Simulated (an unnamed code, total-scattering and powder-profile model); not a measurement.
# Zn₅Pb: G(r) from the structure

Space group P-6m2 (no. 187), a = 3.0626 Å, c = 13.1534 Å.

| site | atom | x | y | z |
| --- | --- | --- | --- | --- |
| 1a | Pb | 0 | 0 | 0 |
| 2i | Zn | 2/3 | 1/3 | 0.2049 |
| 2g | Zn | 0 | 0 | 0.3528 |
| 1f | Zn | 2/3 | 1/3 | 1/2 |

The structure is made up (other elements in a known structure type) and was relaxed with DFT (PBEsol) in that symmetry; it need not be stable.

G(r) = 4πr[ρ(r) − ρ₀] is calculated in real space: each pair gives a Gaussian of variance (Ui + Uj)(1 − δ₂/r² + Qbroad²r²) and weight bi bj/⟨b⟩², damped by exp(−(Qdamp r)²/2) and cut at Qmax. Settings: X-ray weights (bi = Z), Uiso Pb 0.0058, Zn 0.0088 Å², Qmax 25 Å⁻¹, Qdamp 0.045 Å⁻¹, Qbroad 0.017 Å⁻¹, δ₂ 1 Å², r up to 12.0 Å.

Predict G(r) up to 12 Å.

| maximum (Å) | G (Å⁻²) | heaviest pairs near it |
| --- | --- | --- |
| 2.63 | 1.1 | Zn–Zn 2.625 Å, 4.8 per Zn on average |
| 3.09 | 8.1 | Pb–Pb 3.063 Å, 6 per Pb on average; Zn–Zn 3.063 Å, 6 per Zn on average |
| 4.00 | -0.7 | Zn–Zn 3.878 to 4.034 Å, 6 per Zn on average |

Weights bi bj/⟨b⟩² an atom pair: Pb–Pb 4.50, Pb–Zn 1.65, Zn–Zn 0.60.

Further pairs under 3.3 Å, not among the heaviest above: Pb–Zn 3.224 Å, 6 per Pb.

Maxima of clear prominence from the shortest distance on, r in Å (G in Å⁻²): 2.63 (1.1), 3.09 (8.1), 4.00 (-0.7), 4.46 (-0.4), 5.36 (5.6), 6.13 (0.9), 6.92 (1.8), 7.55 (0.9), 8.10 (6.9), 9.18 (4.5), 9.71 (0.7), 10.11 (1.1), 10.58 (-0.4), 11.05 (3.0), 11.81 (3.2).

```text
 0.90  -0.63   1.00  -0.70   1.10  -0.79   1.20  -0.84
 1.30  -0.92   1.40  -0.99   1.50  -1.05   1.60  -1.14
 1.70  -1.19   1.80  -1.27   1.90  -1.34   2.00  -1.39
 2.10  -1.50   2.20  -1.52   2.30  -1.53   2.40  -1.14
 2.50   0.03   2.60   1.03   2.70   0.67   2.80  -0.36
 2.90   1.24   3.00   5.92   3.10   8.05   3.20   5.23
 3.30   1.35   3.40  -1.14   3.50  -2.26   3.60  -2.42
 3.70  -2.33   3.80  -1.91   3.90  -1.17   4.00  -0.73
 4.10  -1.10   4.20  -1.82   4.30  -1.61   4.40  -0.64
 4.50  -0.51   4.60  -1.32   4.70  -1.86   4.80  -1.39
 4.90   0.06   5.00   1.24   5.10   1.41   5.20   2.60
 5.30   4.97   5.40   5.40   5.50   3.58   5.60   0.97
 5.70  -1.74   5.80  -3.28   5.90  -3.06   6.00  -1.17
 6.10   0.81   6.20   0.07   6.30  -2.20   6.40  -2.88
 6.50  -1.88   6.60  -0.48   6.70   0.47   6.80   1.18
 6.90   1.80   7.00   1.43   7.10   0.04   7.20  -1.09
 7.30  -1.08   7.40  -0.19   7.50   0.71   7.60   0.74
 7.70  -0.38   7.80  -1.55   7.90  -0.38   8.00   3.96
 8.10   6.87   8.20   3.88   8.30  -1.32   8.40  -3.80
 8.50  -4.13   8.60  -3.90   8.70  -3.79   8.80  -3.49
 8.90  -1.70   9.00   1.21   9.10   3.73   9.20   4.50
 9.30   3.08   9.40   0.57   9.50  -0.99   9.60  -0.34
 9.70   0.72   9.80   0.10   9.90  -0.50  10.00   0.31
10.10   1.10  10.20   0.52  10.30  -1.12  10.40  -1.95
10.50  -1.09  10.60  -0.42  10.70  -1.67  10.80  -2.88
10.90  -0.95  11.00   2.43  11.10   2.52  11.20  -0.35
11.30  -1.69  11.40  -0.85  11.50  -0.22  11.60   0.46
11.70   2.08  11.80   3.20
```
(pairs of r in Å and G in Å⁻²)

Measured cost: 40 s on 4 threads of Arm Neoverse V1, shared host (unnamed code, cell relaxation, PBEsol, Zn5Pb, 6 atoms, k-mesh 10×10×2, cutoff 420 eV).

[Logs are printed without paths, hosts, clocks, repeated set-up lines and the standing remarks that a program may print on its own settings, such as how far it seeks lower states.]

[A formula made up here can match a known compound.]
